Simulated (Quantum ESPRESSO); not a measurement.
# BaZrO3 (Pm-3m): modes at Γ and the response to a field

Aim: the zone-centre modes of BaZrO3 (Pm-3m).

Main program and level: Quantum ESPRESSO 7.5; DFT LDA, scalar-relativistic, plane waves, GBRV ultrasoft pseudopotentials.

## (1) The starting structure

The structure is cubic, space group Pm-3m (No. 221). The conventional cell has a = 4.191 Å, b = 4.191 Å, c = 4.191 Å, α = 90.00°, β = 90.00°, γ = 90.00°. Nearest to Ba lie 12 O at 2.96 Å. Zr has 6 O at 2.10 Å nearest. Nearest to O lie 2 Zr at 2.10 Å and 4 Ba at 2.96 Å. Farther neighbours and most contacts between anions are not listed.

## (2) A first look

Before anything dear is run, a loose run with smearing shows whether this is a metal and how far the cell is from rest.

probe.in

```
 &control
    calculation='scf',
    prefix='x',
    outdir='./tmp',
    pseudo_dir='./pseudo',
    tprnfor=.true.,
    tstress=.true.,
    verbosity='high',
 /
 &system
    ibrav=0,
    nat=5,
    ntyp=3,
    ecutwfc=55.0,
    ecutrho=440.0,
    occupations='smearing',
    smearing='gaussian',
    degauss=0.01,
 /
 &electrons
    conv_thr=1.0d-07,
    mixing_beta=0.7,
    electron_maxstep=100,
 /
ATOMIC_SPECIES
 Ba    137.3270  Ba.upf
 Zr     91.2240  Zr.upf
 O      15.9990  O.upf
CELL_PARAMETERS angstrom
     4.191340000    0.000000000    0.000000000
     0.000000000    4.191340000    0.000000000
     0.000000000    0.000000000    4.191340000
ATOMIC_POSITIONS crystal
 Ba     0.000000000   0.000000000   0.000000000
 Zr     0.500000000   0.500000000   0.500000000
 O      0.000000000   0.500000000   0.500000000
 O      0.500000000   0.000000000   0.500000000
 O      0.500000000   0.500000000   0.000000000
K_POINTS automatic
 4 4 4 0 0 0
```

On the command line:

```
> OMP_NUM_THREADS=1 mpirun -n 4 pw.x -nk 4 -in probe.in > probe.out
```

The log of the run:

```text
[banners, grids, parts of the stress and lines that vanish by symmetry left out]
Program PWSCF v.7.5
     Message from routine setup:
     using ibrav=0 with symmetry is DISCOURAGED, use correct ibrav instead
[...]
kinetic-energy cutoff     =      55.0000  Ry
     charge density cutoff     =     440.0000  Ry
     scf convergence threshold =      1.0E-07
[...]
Exchange-correlation= SLA  PZ   NOGX NOGC
                           (   1   1   0   0   0   0   0)
[...]
48 Sym. Ops., with inversion, found
[...]
(     0          1          0      )
                  (     0          0          1      )
[...]
(  0.0000000  1.0000000  0.0000000 )
                  (  0.0000000  0.0000000  1.0000000 )
[...]
(     0         -1          0      )
                  (     0          0          1      )
[...]
( -1.0000000  0.0000000  0.0000000 )
                  (  0.0000000  1.0000000  0.0000000 )
[...]
number of k points=    10  Gaussian smearing, width (Ry)=  0.0100
[...]
End of self-consistent calculation
[...]
the Fermi energy is    11.0428 ev
!    total energy              =    -267.32321365 Ry
[...]
convergence has been achieved in   9 iterations
[...]
atom    1 type  1   force =     0.00000000    0.00000000    0.00000000
     atom    2 type  2   force =     0.00000000    0.00000000    0.00000000
     atom    3 type  3   force =     0.00000000    0.00000000    0.00000000
     atom    4 type  3   force =     0.00000000    0.00000000    0.00000000
     atom    5 type  3   force =     0.00000000    0.00000000    0.00000000
[...]
Total force =     0.000000     Total SCF correction =     0.000000
[...]
total   stress  (Ry/bohr**3)                   (kbar)     P=      -45.75
[...]
XML data file, charge density, pseudopotentials, collected wavefunctions

   JOB DONE.
```

Elapsed: 10 s, on 4 MPI ranks of AMD EPYC 9R14 (Zen 4), shared host.

This step gave:

```yaml
volume_per_atom: 14.73 Å³
pressure: -4.575 GPa
gap_on_the_k_mesh: 3.116 eV
```

A gap of 3.1 eV opens on this mesh, so the crystal is taken as an insulator; the start stands at -4.6 GPa.

## (3) Relaxing the cell and atoms

The relaxation runs at a cutoff a fifth above that of the response, since stress converges more slowly with the basis than frequencies do. Forces and stress are brought to rest with tight thresholds.

relax.in

```
 &control
    calculation='vc-relax',
    prefix='x',
    outdir='./tmp',
    pseudo_dir='./pseudo',
    tprnfor=.true.,
    tstress=.true.,
    forc_conv_thr=2.0d-05,
    etot_conv_thr=1.0d-07,
    nstep=40,
 /
 &system
    ibrav=0,
    nat=5,
    ntyp=3,
    ecutwfc=66,
    ecutrho=528.0,
    occupations='fixed',
    nbnd=22,
 /
 &electrons
    conv_thr=1.0d-11,
    mixing_beta=0.7,
    electron_maxstep=100,
 /
 &ions
 /
 &cell
    press_conv_thr=0.2,
 /
ATOMIC_SPECIES
 Ba    137.3270  Ba.upf
 Zr     91.2240  Zr.upf
 O      15.9990  O.upf
CELL_PARAMETERS angstrom
     4.191340000    0.000000000    0.000000000
     0.000000000    4.191340000    0.000000000
     0.000000000    0.000000000    4.191340000
ATOMIC_POSITIONS crystal
 Ba     0.000000000   0.000000000   0.000000000
 Zr     0.500000000   0.500000000   0.500000000
 O      0.000000000   0.500000000   0.500000000
 O      0.500000000   0.000000000   0.500000000
 O      0.500000000   0.500000000   0.000000000
K_POINTS automatic
 6 6 6 0 0 0
```

On the command line:

```
> OMP_NUM_THREADS=1 mpirun -n 4 pw.x -nk 4 -in relax.in > relax.out
```

The log of the run:

```text
[banners, grids, parts of the stress and lines that vanish by symmetry left out]
[banner, memory and clock lines left out]
Program PWSCF v.7.5

[...]
kinetic-energy cutoff     =      66.0000  Ry
     charge density cutoff     =     528.0000  Ry
     scf convergence threshold =      1.0E-11
[...]
energy convergence thresh.=      1.0E-07
     force convergence thresh. =      2.0E-05
     press convergence thresh. =      2.0E-01
     Exchange-correlation= SLA  PZ   NOGX NOGC
                           (   1   1   0   0   0   0   0)
[...]
48 Sym. Ops., with inversion, found
[...]
number of k points=    20
[...]
End of self-consistent calculation
[...]
highest occupied, lowest unoccupied level (ev):     9.5583   12.6796
!    total energy              =    -267.32462828 Ry
[...]
convergence has been achieved in  15 iterations
[...]
atom    1 type  1   force =     0.00000000    0.00000000    0.00000000
     atom    2 type  2   force =     0.00000000    0.00000000    0.00000000
     atom    3 type  3   force =     0.00000000    0.00000000    0.00000000
     atom    4 type  3   force =     0.00000000    0.00000000    0.00000000
     atom    5 type  3   force =     0.00000000    0.00000000    0.00000000
     Total force =     0.000000     Total SCF correction =     0.000000
[...]
total   stress  (Ry/bohr**3)                   (kbar)     P=      -44.73
[...]
number of bfgs steps    =   0
[...]
CELL_PARAMETERS (angstrom)
[...]
ATOMIC_POSITIONS (crystal)
Ba               0.0000000000        0.0000000000        0.0000000000
Zr               0.5000000000        0.5000000000        0.5000000000
O                0.0000000000        0.5000000000        0.5000000000
O                0.5000000000        0.0000000000        0.5000000000
[...]
New effective cutoffs (rho, wfc):  535.46   66.99
[...]
End of self-consistent calculation
[...]
highest occupied, lowest unoccupied level (ev):     9.8670   13.0363
!    total energy              =    -267.32662822 Ry
[...]
convergence has been achieved in   8 iterations
[...]
atom    1 type  1   force =     0.00000000    0.00000000    0.00000000
     atom    2 type  2   force =     0.00000000    0.00000000    0.00000000
     atom    3 type  3   force =     0.00000000    0.00000000    0.00000000
     atom    4 type  3   force =     0.00000000    0.00000000    0.00000000
     atom    5 type  3   force =     0.00000000    0.00000000    0.00000000
     Total force =     0.000000     Total SCF correction =     0.000000
[...]
total   stress  (Ry/bohr**3)                   (kbar)     P=       -7.29
[...]
number of bfgs steps    =   1
[...]
CELL_PARAMETERS (angstrom)
[...]
ATOMIC_POSITIONS (crystal)
[...]
New effective cutoffs (rho, wfc):  537.03   67.18
[...]
End of self-consistent calculation
[...]
highest occupied, lowest unoccupied level (ev):     9.9270   13.1054
!    total energy              =    -267.32667376 Ry
[...]
convergence has been achieved in  10 iterations
[...]
atom    1 type  1   force =     0.00000000    0.00000000    0.00000000
     atom    2 type  2   force =     0.00000000    0.00000000    0.00000000
     atom    3 type  3   force =     0.00000000    0.00000000    0.00000000
     atom    4 type  3   force =     0.00000000    0.00000000    0.00000000
[...]
Total force =     0.000000     Total SCF correction =     0.000000
[...]
total   stress  (Ry/bohr**3)                   (kbar)     P=        0.35
[...]
number of bfgs steps    =   2
[...]
CELL_PARAMETERS (angstrom)
[...]
ATOMIC_POSITIONS (crystal)
[...]
New effective cutoffs (rho, wfc):  536.96   67.17
[...]
End of self-consistent calculation
[...]
highest occupied, lowest unoccupied level (ev):     9.9243   13.1023
!    total energy              =    -267.32667470 Ry
[...]
convergence has been achieved in   7 iterations
[...]
Total force =     0.000000     Total SCF correction =     0.000000
[...]
total   stress  (Ry/bohr**3)                   (kbar)     P=       -0.00
[...]
number of bfgs steps    =   3
[...]
small trust_radius: resetting bfgs history
[...]
CELL_PARAMETERS (angstrom)
[...]
ATOMIC_POSITIONS (crystal)
[...]
New effective cutoffs (rho, wfc):  536.96   67.17
[...]
End of self-consistent calculation
[...]
highest occupied, lowest unoccupied level (ev):     9.9243   13.1023
!    total energy              =    -267.32667470 Ry
[...]
convergence has been achieved in   2 iterations
[...]
atom    3 type  3   force =     0.00000000    0.00000000    0.00000000
     atom    4 type  3   force =     0.00000000    0.00000000    0.00000000
     atom    5 type  3   force =     0.00000000    0.00000000    0.00000000
     Total force =     0.000000     Total SCF correction =     0.000000
[...]
total   stress  (Ry/bohr**3)                   (kbar)     P=       -0.00
[...]
bfgs converged in   5 scf cycles and   4 bfgs steps
[...]
End of BFGS Geometry Optimization
     Final enthalpy           =    -267.3266747008 Ry
     File ./tmp/x.bfgs deleted, as requested
[...]
CELL_PARAMETERS (angstrom)
[...]
ATOMIC_POSITIONS (crystal)
[...]
O                0.5000000000        0.0000000000        0.5000000000
O                0.5000000000        0.5000000000        0.0000000000
[...]
Final scf calculation at the relaxed structure.
[...]
kinetic-energy cutoff     =      66.0000  Ry
     charge density cutoff     =     528.0000  Ry
     scf convergence threshold =      1.0E-13
[...]
press convergence thresh. =      2.0E-01
     Exchange-correlation= SLA  PZ   NOGX NOGC
                           (   1   1   0   0   0   0   0)
[...]
48 Sym. Ops., with inversion, found
[...]
number of k points=    20
[...]
End of self-consistent calculation
[...]
highest occupied, lowest unoccupied level (ev):     9.9243   13.1023
!    total energy              =    -267.32666268 Ry
[...]
convergence has been achieved in  17 iterations
[...]
atom    1 type  1   force =     0.00000000    0.00000000    0.00000000
     atom    2 type  2   force =     0.00000000    0.00000000    0.00000000
     atom    3 type  3   force =     0.00000000    0.00000000    0.00000000
     atom    4 type  3   force =     0.00000000    0.00000000    0.00000000
     atom    5 type  3   force =     0.00000000    0.00000000    0.00000000
     Total force =     0.000000     Total SCF correction =     0.000000
[...]
total   stress  (Ry/bohr**3)                   (kbar)     P=       -0.03
[...]
XML data file, charge density, pseudopotentials, collected wavefunctions
```

Run time: 89 s. Hardware: 4 MPI ranks.

Step by step:

```tsv
step	energy less that of the first step (eV)	largest force (eV/Å)	pressure (GPa)	volume (Å³)
1	0.0000	0.0000	-4.47	73.63
2	-0.0272	0.0000	-0.73	71.96
3	-0.0278	0.0000	0.03	71.65
4	-0.0278	0.0000	0.00	71.66
5	-0.0278	0.0000	0.00	71.66
6	-0.0277	0.0000	0.00	71.66
```

```tsv
conventional cell, symmetrised	before	after	change
a (Å)	4.191	4.154	-0.9 %
b (Å)	4.191	4.154	-0.9 %
c (Å)	4.191	4.154	-0.9 %
volume (Å³/atom)	14.73	14.33	-2.7 %
```

Final coordinates:

```xyz
5
Lattice="4.1537 0.0000 0.0000 0.0000 4.1537 0.0000 0.0000 0.0000 4.1537" Properties=species:S:1:pos:R:3 pbc="T T T"
Ba    0.0000    0.0000    0.0000
Zr    2.0768    2.0768    2.0768
O     0.0000    2.0768    2.0768
O     2.0768    0.0000    2.0768
O     2.0768    2.0768    0.0000
```

The last row of the table of steps is pw.x's closing run on a basis chosen anew for the final cell, so its energy can jump.

Numbers from this step:

| Quantity | Value |
| --- | --- |
| volume per atom | 14.33 Å³ |
| pressure | -0.003000 GPa |
| gap on the k-mesh | 3.178 eV |

The volume changes by -2.7 % from the cell with which this run began.

## (4) Ground state

The response is built on this ground state, so it is converged far tighter than an energy would need. With a gap, occupations are fixed, which also allows the response to an electric field.

scf.in

```
 &control
    calculation='scf',
    prefix='x',
    outdir='./tmp',
    pseudo_dir='./pseudo',
    tprnfor=.true.,
    tstress=.true.,
 /
 &system
    ibrav=0,
    nat=5,
    ntyp=3,
    ecutwfc=55.0,
    ecutrho=440.0,
    occupations='fixed',
    nbnd=22,
 /
 &electrons
    conv_thr=1.0d-12,
    mixing_beta=0.7,
    electron_maxstep=100,
 /
ATOMIC_SPECIES
 Ba    137.3270  Ba.upf
 Zr     91.2240  Zr.upf
 O      15.9990  O.upf
CELL_PARAMETERS angstrom
     4.153665192    0.000000000    0.000000000
     0.000000000    4.153665192    0.000000000
     0.000000000    0.000000000    4.153665192
ATOMIC_POSITIONS crystal
 Ba     0.000000000   0.000000000   0.000000000
 Zr     0.500000000   0.500000000   0.500000000
 O      0.000000000   0.500000000   0.500000000
 O      0.500000000   0.000000000   0.500000000
 O      0.500000000   0.500000000   0.000000000
K_POINTS automatic
 6 6 6 0 0 0
```

On the command line:

```
> OMP_NUM_THREADS=1 mpirun -n 4 pw.x -nk 4 -in scf.in > scf.out
```

The log of the run:

```text
[banners, grids, parts of the stress and lines that vanish by symmetry left out]
[banner, memory and clock lines left out]
Program PWSCF v.7.5

[...]
kinetic-energy cutoff     =      55.0000  Ry
     charge density cutoff     =     440.0000  Ry
     scf convergence threshold =      1.0E-12
[...]
Exchange-correlation= SLA  PZ   NOGX NOGC
                           (   1   1   0   0   0   0   0)
[...]
48 Sym. Ops., with inversion, found
[...]
number of k points=    20
[...]
End of self-consistent calculation
[...]
highest occupied, lowest unoccupied level (ev):     9.9244   13.1024
!    total energy              =    -267.32598467 Ry
[...]
convergence has been achieved in  18 iterations
[...]
atom    1 type  1   force =     0.00000000    0.00000000    0.00000000
     atom    2 type  2   force =     0.00000000    0.00000000    0.00000000
     atom    3 type  3   force =     0.00000000    0.00000000    0.00000000
     atom    4 type  3   force =     0.00000000    0.00000000    0.00000000
     atom    5 type  3   force =     0.00000000    0.00000000    0.00000000
     Total force =     0.000000     Total SCF correction =     0.000000
[...]
total   stress  (Ry/bohr**3)                   (kbar)     P=       -1.41
[...]
XML data file, charge density, pseudopotentials, collected wavefunctions
```

Run time: 18 s. Hardware: 4 MPI ranks.

Read from the output:

* pressure: -0.141 GPa

The cell stands at -0.14 GPa, close enough for phonons.

(Continued in part 2 of 4.)

[Host names and launcher messages were left out of these logs when they were recorded.]

[Logs are printed without paths, hosts, clocks, repeated set-up lines and the standing remarks that a program may print on its own settings, such as how far it seeks lower states.]

[Hosts, paths, dates, database ids (printed as entryN), source tags and the programs' standing remarks are cut or masked in the printed files.]
